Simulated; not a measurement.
# A defect in a wire: GaP wire along [110], 2 atoms a period, H-terminated, divacancy of Ga and P

Aim: how much does this defect scatter, and at which energies?

Method: DFT PBE, plane waves, PAW; relaxation of a wire's period, in the first sound run; inputs show where later runs differ.

## Step 1: The starting structure

The cell holds 6 atoms: 4 H, 1 Ga and 1 P. Its edges and angles: a = 9.915 Å, b = 9.380 Å, c = 3.896 Å, α = 90.0°, β = 90.0°, γ = 90.0°. Vacuum lies along a and b. The structure's axis is c.

Structure file:

```cif
data_structure
_symmetry_space_group_name_H-M 'P 1'
_symmetry_Int_Tables_number 1
_cell_length_a 9.9150
_cell_length_b 9.3800
_cell_length_c 3.8962
_cell_angle_alpha 90.000
_cell_angle_beta 90.000
_cell_angle_gamma 90.000
_cell_volume 362.35
loop_
_atom_site_label
_atom_site_type_symbol
_atom_site_fract_x
_atom_site_fract_y
_atom_site_fract_z
_atom_site_occupancy
H1 H 0.34291 0.36247 0.00000 1
Ga2 Ga 0.43492 0.50001 0.00000 1
P3 P 0.57385 0.50001 0.50000 1
H4 H 0.65712 0.37553 0.50000 1
H5 H 0.65712 0.62448 0.50000 1
H6 H 0.34291 0.63754 0.00000 1
```

## Step 2: The relaxed wire

Band widths follow the bond lengths, so the wire is relaxed first. The atoms and the third cell vector are free; the box across stays fixed as vacuum. A Fermi-Dirac smearing is set since the result may be a metal. The pressure printed is a third of the stress's trace over the whole box, vacuum included; only the stress along the axis is relaxed.

The input, input.yaml:

```yaml
crystal:
  lattice:
    - [9.915, 0.0, 0.0]
    - [0.0, 9.38, 0.0]
    - [0.0, 0.0, 3.8961583643]
  atoms:
    - { symbol: H, position: [0.342914776, 0.362473348, 0.0] }
    - { symbol: Ga, position: [0.434918147, 0.500006887, 0.0] }
    - { symbol: P, position: [0.57384906, 0.500006887, 0.5] }
    - { symbol: H, position: [0.657117933, 0.375530329, 0.5] }
    - { symbol: H, position: [0.657117933, 0.624483444, 0.5] }
    - { symbol: H, position: [0.342914776, 0.637540426, 0.0] }
kpoints:
  mp_grid: { grid: [1, 1, 21] }
scf:
  occupations: { method: fermi_dirac, width: 0.05 }
hamiltonian:
  xc: pbe
relax:
  cell: { fix: [a, b, alpha, beta, gamma] }
  max_steps: 60
```

On the command line:

```sh
$ dft run input.yaml --threads 4 --pin off --max-ram 16384MiB --backend cpu --events-out ev --progress --plain --runs-dir out
```

Numbers of over 12 decimals in the logs are rounded to 6 here.

The log of the run:

```text
Engine: dft, aarch64-unknown-linux-gnu
Pseudopotentials: kind: paw
Pseudopotential: H, paw, valence charge 1, recommended cutoff 420 eV (normal), H.paw
Pseudopotential: Ga, paw, valence charge 13, recommended cutoff 420 eV (normal), Ga.paw
Pseudopotential: P, paw, valence charge 5, recommended cutoff 420 eV (normal), P.paw
Functional definition: PBE
  parameter kappa = 0.804
  parameter beta = 0.066725
  exchange = pbe_x(kappa = kappa, mu = beta*pi^2/3)
  correlation = pbe_c(beta = beta)
Crystal: 6 atoms, lattice volume = 362.353 Å³
Basis set: ecut = 420 eV, 7107 PW (Γ), exchange–correlation on 144×128×54 points (8 copies of the dense FFT grid, shifted against one another)
Bands: 17, of which v1, the nominal top of the filled ones, is band 11 counted from 1 (10 counted from 0)
Symmetry: 4 space group operations
Space group: Pmm2 (ITA 25), of the structure as read, at distance tolerance 7.1e-5 Å
k-points: 11 of 21
Non-local potential: H, projectors of the file, l = 0: 2, l = 1: 1
Non-local potential: Ga, projectors of the file, l = 0: 2, l = 1: 2, l = 2: 3, l = 3: 1
Non-local potential: P, projectors of the file, l = 0: 2, l = 1: 2, l = 2: 2
PAW form: soft (Blöchl's): semilocal exchange-correlation on the pseudo side does not see the compensation charge
PAW one-centre angular grid: H, 110 points (default); XC on 64 Gauss nodes
PAW one-centre angular grid: Ga, 590 points (default); XC on 64 Gauss nodes
PAW one-centre angular grid: P, 110 points (default); XC on 64 Gauss nodes
Initial density: superposition of atomic densities (neutral atoms: chi_scale 0, normalization atom), corrected by the library's trained network
Initial wavefunctions: pseudopotential atomic-orbital guess
Functional: x = pbe(κ = 0.804, μ = 0.219515), c = pbe(β = 0.066725)
SCF iter   1: F=—  HF=-4602.024666 eV  |F-HF|=—  |Δ(HF+E_count)|=         —  Δρ=2.18e-3  dr2=6.41e-2  ethr=1.77e-3  ⟨swp⟩=7.4  Hψ=1316  notcnv=0
preconditioner: auto → Resta (q_TF=auto, 1.710 Å⁻¹)  ε∞=1.4  [insulator: Δε(μ)=3.997 eV  Ē_g=13.673 eV  σ=0.050 eV  W_gap=1.00  n_scr=22 (ndim 8)  ℏωp=9.1 eV  f_vac=0.697  D(μ)=0.00/eV (n_scr^D=0)  ε∞_Penn≈1.4  vacuum switching on, ρ_ref=1.4e-2 e/Å³]
SCF iter   2: F=—  HF=-4602.010563 eV  |F-HF|=—  |Δ(HF+E_count)|=   1.41e-2  Δρ=9.12e-4  dr2=4.55e-3  ethr=2.92e-4  ⟨swp⟩=3.8  Hψ=462  notcnv=0  defer=12
SCF iter   3: F=—  HF=-4602.011559 eV  |F-HF|=—  |Δ(HF+E_count)|=   9.97e-4  Δρ=3.64e-4  dr2=7.63e-4  ethr=2.07e-5  ⟨swp⟩=2.0  Hψ=350  notcnv=0  defer=12
SCF iter   4: F=—  HF=-4602.012329 eV  |F-HF|=—  |Δ(HF+E_count)|=   7.69e-4  Δρ=1.89e-4  dr2=1.86e-4  ethr=3.47e-6  ⟨swp⟩=2.0  Hψ=334  notcnv=0  defer=12
SCF iter   5: F=—  HF=-4602.012500 eV  |F-HF|=—  |Δ(HF+E_count)|=   1.71e-4  Δρ=4.02e-5  dr2=7.96e-6  ethr=8.44e-7  ⟨swp⟩=2.0  Hψ=331  notcnv=0  defer=12
SCF iter   6: F=—  HF=-4602.012512 eV  |F-HF|=—  |Δ(HF+E_count)|=   1.27e-5  Δρ=9.37e-6  dr2=3.57e-7  ethr=3.62e-8  ⟨swp⟩=2.0  Hψ=241  notcnv=0  defer=12
SCF iter   7: F=-4602.012513 eV  HF=-4602.012513 eV  |F-HF|=2.62e-8  |Δ(HF+E_count)|=   3.27e-7  Δρ=2.35e-6  dr2=1.54e-8  ethr=4.55e-10  ⟨swp⟩=5.0  Hψ=643  notcnv=0
SCF 1 converged in 7 iterations: F = -4602.012513 eV  dr2 = 1.54e-8
  greatest PAW one-centre occupation: 0.994 electrons in one spin orbital (limit 2), on the Ga atom at site 1 (counted from 0), in its partial waves of l = 2
relax step   1: F+E_penalty+E_count = -4602.01251263 eV  Δ(F+E_penalty+E_count) = +0.000e0 eV  max|allowed force component| = 7.900e-1 eV/Å  Δτ_max = 0.0000 Å  P = -0.145 GPa  Ω = 362.353 Å³  fix = [a, b, alpha, beta, gamma]  reactions: a -0.156, b -0.424 GPa  (7 SCF iters, dr2 threshold 1.00e-7 eV, accepted)
Crystal: 6 atoms, lattice volume = 363.922 Å³
Basis set: ecut = 420 eV, 7147 PW (Γ), exchange–correlation on 144×128×54 points (8 copies of the dense FFT grid, shifted against one another)
Initial density: handed on by an earlier stage of this run
Initial wavefunctions: those handed on with the density
iter 1 solved again at ethr=6.55e-4 eV; its pass at ethr=3.10e-3 eV (dr2=1.44e-1 eV) is discarded
SCF iter   1: F=—  HF=-4602.170932 eV  |F-HF|=—  |Δ(HF+E_count)|=         —  Δρ=6.49e-3  dr2=1.47e-1  ethr=6.55e-4  ⟨swp⟩=1.3  Hψ=1323  notcnv=0
preconditioner: auto → Resta (q_TF=auto, 1.709 Å⁻¹)  ε∞=1.4  [insulator: Δε(μ)=4.142 eV  Ē_g=13.621 eV  σ=0.050 eV  W_gap=1.00  n_scr=22 (ndim 8)  ℏωp=9.1 eV  f_vac=0.701  D(μ)=0.00/eV (n_scr^D=0)  ε∞_Penn≈1.4  vacuum switching on, ρ_ref=1.3e-2 e/Å³]
SCF iter   2: F=—  HF=-4602.136848 eV  |F-HF|=—  |Δ(HF+E_count)|=   3.41e-2  Δρ=3.15e-3  dr2=1.77e-2  ethr=6.55e-4  ⟨swp⟩=3.7  Hψ=369  notcnv=0
SCF iter   3: F=—  HF=-4602.136440 eV  |F-HF|=—  |Δ(HF+E_count)|=   4.08e-4  Δρ=1.05e-3  dr2=2.14e-3  ethr=8.04e-5  ⟨swp⟩=3.4  Hψ=451  notcnv=0  defer=14
SCF iter   4: F=—  HF=-4602.136644 eV  |F-HF|=—  |Δ(HF+E_count)|=   2.04e-4  Δρ=2.49e-4  dr2=1.46e-4  ethr=9.74e-6  ⟨swp⟩=2.0  Hψ=293  notcnv=0  defer=14
SCF iter   5: F=—  HF=-4602.136609 eV  |F-HF|=—  |Δ(HF+E_count)|=   3.46e-5  Δρ=7.81e-5  dr2=1.64e-5  ethr=6.64e-7  ⟨swp⟩=2.0  Hψ=293  notcnv=0  defer=14
SCF iter   6: F=—  HF=-4602.136614 eV  |F-HF|=—  |Δ(HF+E_count)|=   4.57e-6  Δρ=1.50e-5  dr2=7.62e-7  ethr=7.47e-8  ⟨swp⟩=2.2  Hψ=293  notcnv=0  defer=14
SCF iter   7: F=-4602.136614 eV  HF=-4602.136614 eV  |F-HF|=7.05e-9  |Δ(HF+E_count)|=   4.36e-7  Δρ=1.83e-6  dr2=8.32e-9  ethr=2.73e-9  ⟨swp⟩=5.0  Hψ=572  notcnv=0
SCF 2 converged in 7 iterations: F = -4602.136614 eV  dr2 = 8.32e-9
relax step   2: F+E_penalty+E_count = -4602.13661420 eV  Δ(F+E_penalty+E_count) = -1.241e-1 eV  max|allowed force component| = 5.792e-1 eV/Å  Δτ_max = 0.1509 Å  P = -0.128 GPa  Ω = 363.922 Å³  energy of the carried Pulay correction = -2.471e-4 eV  fix = [a, b, alpha, beta, gamma]  reactions: a -0.210, b -0.472 GPa  (7 SCF iters, dr2 threshold 6.00e-7 eV, accepted)
Crystal: 6 atoms, lattice volume = 365.601 Å³
Basis set: ecut = 420 eV, 7171 PW (Γ), exchange–correlation on 144×128×54 points (8 copies of the dense FFT grid, shifted against one another)
iter 1 solved again at ethr=2.83e-5 eV; its pass at ethr=3.10e-3 eV (dr2=6.22e-3 eV) is discarded
SCF iter   1: F=—  HF=-4602.157568 eV  |F-HF|=—  |Δ(HF+E_count)|=         —  Δρ=1.55e-3  dr2=7.12e-3  ethr=2.83e-5  ⟨swp⟩=2.7  Hψ=1271  notcnv=0
preconditioner: auto → Resta (q_TF=auto, 1.708 Å⁻¹)  ε∞=1.4  [insulator: Δε(μ)=4.053 eV  Ē_g=13.761 eV  σ=0.050 eV  W_gap=1.00  n_scr=22 (ndim 8)  ℏωp=9.1 eV  f_vac=0.701  D(μ)=0.00/eV (n_scr^D=0)  ε∞_Penn≈1.4  vacuum switching on, ρ_ref=1.4e-2 e/Å³]
SCF iter   2: F=—  HF=-4602.155939 eV  |F-HF|=—  |Δ(HF+E_count)|=   1.63e-3  Δρ=7.30e-4  dr2=9.49e-4  ethr=2.83e-5  ⟨swp⟩=2.0  Hψ=275  notcnv=0
SCF iter   3: F=—  HF=-4602.155891 eV  |F-HF|=—  |Δ(HF+E_count)|=   4.80e-5  Δρ=1.94e-4  dr2=1.08e-4  ethr=4.32e-6  ⟨swp⟩=2.5  Hψ=311  notcnv=0
SCF iter   4: F=—  HF=-4602.155863 eV  |F-HF|=—  |Δ(HF+E_count)|=   2.79e-5  Δρ=5.65e-5  dr2=6.96e-6  ethr=4.90e-7  ⟨swp⟩=2.0  Hψ=308  notcnv=0
SCF iter   5: F=—  HF=-4602.155863 eV  |F-HF|=—  |Δ(HF+E_count)|=   4.85e-8  Δρ=1.76e-5  dr2=7.03e-7  ethr=3.16e-8  ⟨swp⟩=2.0  Hψ=312  notcnv=0
SCF iter   6: F=-4602.155863 eV  HF=-4602.155863 eV  |F-HF|=1.48e-8  |Δ(HF+E_count)|=   2.93e-7  Δρ=3.24e-6  dr2=3.49e-8  ethr=2.73e-9  ⟨swp⟩=5.0  Hψ=619  notcnv=0
SCF 3 converged in 6 iterations: F = -4602.155863 eV  dr2 = 3.49e-8
relax step   3: F+E_penalty+E_count = -4602.15586317 eV  Δ(F+E_penalty+E_count) = -1.925e-2 eV  max|allowed force component| = 8.604e-2 eV/Å  Δτ_max = 0.0390 Å  P = +0.054 GPa  Ω = 365.601 Å³  energy of the carried Pulay correction = -5.105e-4 eV  fix = [a, b, alpha, beta, gamma]  reactions: a +0.003, b -0.002 GPa  (6 SCF iters, dr2 threshold 6.00e-7 eV, accepted)
[...]
relax step   4: F+E_penalty+E_count = -4602.15694887 eV  Δ(F+E_penalty+E_count) = -1.086e-3 eV  max|allowed force component| = 1.668e-2 eV/Å  Δτ_max = 0.0035 Å  P = +0.033 GPa  Ω = 366.996 Å³  energy of the carried Pulay correction = -7.284e-4 eV  fix = [a, b, alpha, beta, gamma]  reactions: a -0.008, b +0.026 GPa  (4 SCF iters, dr2 threshold 4.63e-7 eV, accepted)
[...]
relax step   5: F+E_penalty+E_count = -4602.15713865 eV  Δ(F+E_penalty+E_count) = -1.898e-4 eV  max|allowed force component| = 7.609e-3 eV/Å  Δτ_max = 0.0065 Å  P = +0.008 GPa  Ω = 368.865 Å³  energy of the carried Pulay correction = -1.019e-3 eV  fix = [a, b, alpha, beta, gamma]  reactions: a -0.004, b +0.020 GPa  (6 SCF iters, dr2 threshold 1.74e-8 eV, accepted)
Initial wavefunctions: pseudopotential atomic-orbital guess (no wavefunctions were taken with the density)
iter 1 solved again at ethr=1.99e-6 eV; its pass at ethr=3.10e-3 eV (dr2=4.37e-4 eV) is discarded
SCF iter   1: F=—  HF=-4602.153386 eV  |F-HF|=—  |Δ(HF+E_count)|=         —  Δρ=1.34e-4  dr2=1.70e-6  ethr=1.99e-6  ⟨swp⟩=3.5  Hψ=1836  notcnv=0
eigensolver tolerance schedule: the retry pair's looser diagonalisation over-reported the residual by 256.32 of it (diagonalisation noise at 0.20 of the residual, at the tolerance the schedule requests for it); recorded, not acted on — ethr = c·dr2/N_el stays at c = 1.0e-1
preconditioner: auto → Resta (q_TF=auto, 1.705 Å⁻¹)  ε∞=1.4  [insulator: Δε(μ)=4.007 eV  Ē_g=13.711 eV  σ=0.050 eV  W_gap=1.00  n_scr=22 (ndim 8)  ℏωp=9.1 eV  f_vac=0.702  D(μ)=0.00/eV (n_scr^D=0)  ε∞_Penn≈1.4  vacuum switching on, ρ_ref=1.4e-2 e/Å³]
SCF iter   2: F=—  HF=-4602.156682 eV  |F-HF|=—  |Δ(HF+E_count)|=   3.30e-3  Δρ=6.74e-5  dr2=4.77e-7  ethr=7.72e-9  ⟨swp⟩=2.9  Hψ=381  notcnv=0
SCF iter   3: F=—  HF=-4602.158309 eV  |F-HF|=—  |Δ(HF+E_count)|=   1.63e-3  Δρ=7.43e-6  dr2=1.72e-7  ethr=2.17e-9  ⟨swp⟩=2.8  Hψ=378  notcnv=0
SCF iter   4: F=—  HF=-4602.158332 eV  |F-HF|=—  |Δ(HF+E_count)|=   2.24e-5  Δρ=2.06e-6  dr2=2.42e-8  ethr=7.83e-10  ⟨swp⟩=2.0  Hψ=308  notcnv=0
SCF iter   5: F=—  HF=-4602.158333 eV  |F-HF|=—  |Δ(HF+E_count)|=   1.72e-6  Δρ=9.80e-7  dr2=1.35e-9  ethr=1.10e-10  ⟨swp⟩=2.0  Hψ=242  notcnv=0
SCF iter   6: F=—  HF=-4602.158334 eV  |F-HF|=—  |Δ(HF+E_count)|=   9.35e-7  Δρ=1.87e-7  dr2=1.76e-10  ethr=6.13e-12  ⟨swp⟩=2.7  Hψ=316  notcnv=0
SCF iter   7: F=-4602.158334 eV  HF=-4602.158334 eV  |F-HF|=2.01e-10  |Δ(HF+E_count)|=   4.49e-9  Δρ=5.26e-8  dr2=1.12e-11  ethr=1.00e-12  ⟨swp⟩=5.5  Hψ=632  notcnv=0
SCF 6 converged in 7 iterations: F = -4602.158334 eV  dr2 = 1.12e-11
relax step   6: F+E_penalty+E_count = -4602.15833420 eV  Δ(F+E_penalty+E_count) = -1.196e-3 eV  max|allowed force component| = 7.430e-3 eV/Å  Δτ_max = 0.0000 Å  P = +0.011 GPa  Ω = 368.865 Å³  fix = [a, b, alpha, beta, gamma]  reactions: a -0.002, b +0.020 GPa  stress off target by 1.58e-2 GPa on what of the cell is left free  SCF on the basis re-selected at this cell (its energy is not comparable with the rows above)  (7 SCF iters)
basis re-selected at this cell: Δ(F+E_penalty+E_count) = -1.196e-3 eV, ΔP = +0.003 GPa vs the last step (what re-selecting the basis moved, of the pressure what is left beyond the Pulay correction that the steps carried, after the strain that the cell walked since its last selection, with what the two solves' SCF thresholds leave and, on support functions, any second-order correction that the steps lacked; it is no m [...]
SCF converged after 7 iterations
Free energy (F): -4602.158334 eV
Harris-Foulkes:  -4602.158334 eV  (|F-HF|=2.01e-10)
Internal energy: -4602.158334 eV  (E = F + TS)
E sigma→0 (E₀):  -4602.158334 eV
Fermi energy:    -2.671062 eV
--- Per-component energies (eV) ---
  E_band       = -274.279747
  E_kinetic    = 237.909444
  E_local      = -4905.157821  (includes V_loc(G=0)·N_el)
  E_nonlocal   = 463.910103
  E_hartree    = 2255.723038
  E_xc         = -165.049412
  E_vxc        = -162.929355  (∫ρ·V_xc dr)
  E_paw        = -2559.241151  (= ΣΔE_a)
  E_vpaw       = -419.453241  (= ΣTr[D̂ρ^β])
  E_aug_tail   = -0.004915  (compensation charges beyond the density's cutoff)
  E_ewald      = 69.752379
  E_smearing   = -0.000000  (= −TS)
  E_closure    = -0.000000  (closes the sum)
  Σ components = -4602.158334   (vs F -4602.158334, Δ=0.00e0)
--- Forces (eV/Å), atoms counted from 1 ---
  atom   1  H     -0.00535594    -0.00248725     0.00000000
  atom   2  Ga     0.00266886    -0.00000000    -0.00000000
  atom   3  P     -0.00681806    -0.00000000     0.00000000
  atom   4  H      0.00742965    -0.00490763    -0.00000000
  atom   5  H      0.00742965     0.00490763    -0.00000000
  atom   6  H     -0.00535594     0.00248725     0.00000000
  max |Σ_I F_I| component: 1.78e-6 eV/Å
--- Stress (GPa, compression-positive) ---
       -0.001944       0.000000      -0.000000
        0.000000       0.020209       0.000000
       -0.000000       0.000000       0.015763
  P = ⅓ Tr σ = 0.0113 GPa (0.113 kbar)
--- Relaxed structure (5 steps of the walk, 5 accepted, 1 SCFs on fresh bases) ---
  F+E_penalty+E_count = -4602.15833420 eV   max|allowed force component| = 7.430e-3 eV/Å   (the final SCF, on the basis selected at the relaxed cell)
  cell:  # Å, volume = 368.8645 Å³
    - [9.915, 0, 0]
    - [0, 9.38, 0]
    - [0, 0, 3.966170]
  atoms:
    - { symbol: H, position: [0.352264, 0.353035, -1.3207143919189912e-18] }
    - { symbol: Ga, position: [0.425829, 0.500000, 1.2839676329333473e-18] }
    - { symbol: P, position: [0.564082, 0.500000, 0.500000] }
    - { symbol: H, position: [0.657197, 0.385147, 0.500000] }
    - { symbol: H, position: [0.657197, 0.614853, 0.500000] }
    - { symbol: H, position: [0.352264, 0.646965, -1.3207143919189848e-18] }
```

Elapsed: 13 s, on 4 threads of Arm Neoverse V1, shared host; peak memory 0.56 GiB; 46 s of CPU time.

The steps of the relaxation:

| step | energy less that of the first step (eV) | largest force component (eV/Å) | pressure (GPa) | volume (Å³) |
| --- | --- | --- | --- | --- |
| 1 | 0.0000 | 0.7900 | -0.15 | 362.35 |
| 2 | -0.1241 | 0.5792 | -0.13 | 363.92 |
| 3 | -0.1434 | 0.0860 | 0.05 | 365.60 |
| 4 | -0.1444 | 0.0167 | 0.03 | 367.00 |
| 5 | -0.1446 | 0.0076 | 0.01 | 368.86 |
| 6* | -0.1458 | 0.0074 | 0.01 | 368.86 |

Relaxation steps marked * repeat the geometry before them on a plane-wave basis chosen anew for their cell, so energy and pressure can jump there.

The run keeps the 4 symmetry operations that it works with, so distortions that break them were not tested.

| cell as run | before | after | change |
| --- | --- | --- | --- |
| c (Å) | 3.896 | 3.966 | +1.8 % |

The atoms that moved most (Å, along periodic axes as changes of fractional coordinates times the final cell, across vacuum about the mean position):

| atom | dx | dy | dz | length |
| --- | --- | --- | --- | --- |
| H1 | 0.093 | -0.088 | 0.000 | 0.128 |
| H6 | 0.093 | 0.088 | 0.000 | 0.128 |
| P3 | -0.097 | 0.000 | 0.000 | 0.097 |
| H4 | 0.001 | 0.090 | 0.000 | 0.090 |
| H5 | 0.001 | -0.090 | 0.000 | 0.090 |
| Ga2 | -0.090 | 0.000 | 0.000 | 0.090 |

Final coordinates:

```xyz
6
Lattice="9.9150 0.0000 0.0000 0.0000 9.3800 0.0000 0.0000 0.0000 3.9662" Properties=species:S:1:pos:R:3
H     3.4927    3.3115    0.0000
Ga    4.2221    4.6900    0.0000
P     5.5929    4.6900    1.9831
H     6.5161    3.6127    1.9831
H     6.5161    5.7673    1.9831
H     3.4927    6.0685    0.0000
```

Numbers from this step:

```yaml
cell_length_along_the_wire: 3.966 Å
```

The cell's length comes to 3.966 Å with spin left out.

(Part 1 of 3 ends here.)

[Logs are printed without paths, hosts, clocks, repeated set-up lines and the standing remarks that a program may print on its own settings, such as how far it seeks lower states.]

[Hosts, paths, dates, database ids (printed as entryN), source tags and the programs' standing remarks are cut or masked in the printed files.]
